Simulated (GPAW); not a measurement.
Computed results, one entry a study. Some values are withheld and marked by numbers in brackets.

**Hf2CO2 MXene monolayer in an electric field**

The cell holds 5 atoms: 2 O, 2 Hf and 1 C. Cell: a = 3.260 Å, b = 3.260 Å, c = 18.652 Å, α = 90.0°, β = 90.0°, γ = 120.0°. Vacuum lies along c.

* method: GPAW, PAW setups; slab in vacuum (and 2 further levels or steps)
* program: GPAW 26.7.0
* settings of one run: mode pw, cutoff 500 eV, PBE, k mesh (12, 12), fermi-dirac smearing, smearing width 0.05 eV, nbands 160, dipole on, probe 4.8 Å, vac 7 Å
* cost: 9 runs, 13 min in all on 1 thread of AMD EPYC 9R45 (Zen 5), shared host (the runs of this entry)
* notes: The layer’s cell and atoms come from the relaxation; spin-orbit coupling and temperature are left out.
* work function, upper and lower face (Fermi level placed in the gap by the smearing): 4.955 and 4.968 eV
* ionisation energy from the upper face (highest filled level on the mesh): 5.42 eV
* electron affinity from the upper face (lowest empty Kohn-Sham level on the mesh): 4.45 eV
* dipole along the normal: 5.2e-4 e Å
* induced dipole per field: [1]
* out-of-plane polarisability per area, α/(ε0 A): 5.54 Å

**Question.** What are the withheld values?

[1] induced dipole per field (Hf2CO2 MXene monolayer): 0.282 e Å per V/Å. The field induces 0.282 e Å per V/Å, a polarisable thickness α/(ε0 A) of 5.54 Å beside 4.65 Å between the outermost nuclei. A perfect conductor would give the distance between its two image planes; a dielectric of thickness t gives t(1 - 1/ε).

[Hosts, paths, dates, database ids (printed as entryN), source tags and the programs' standing remarks are cut or masked in the printed files.]
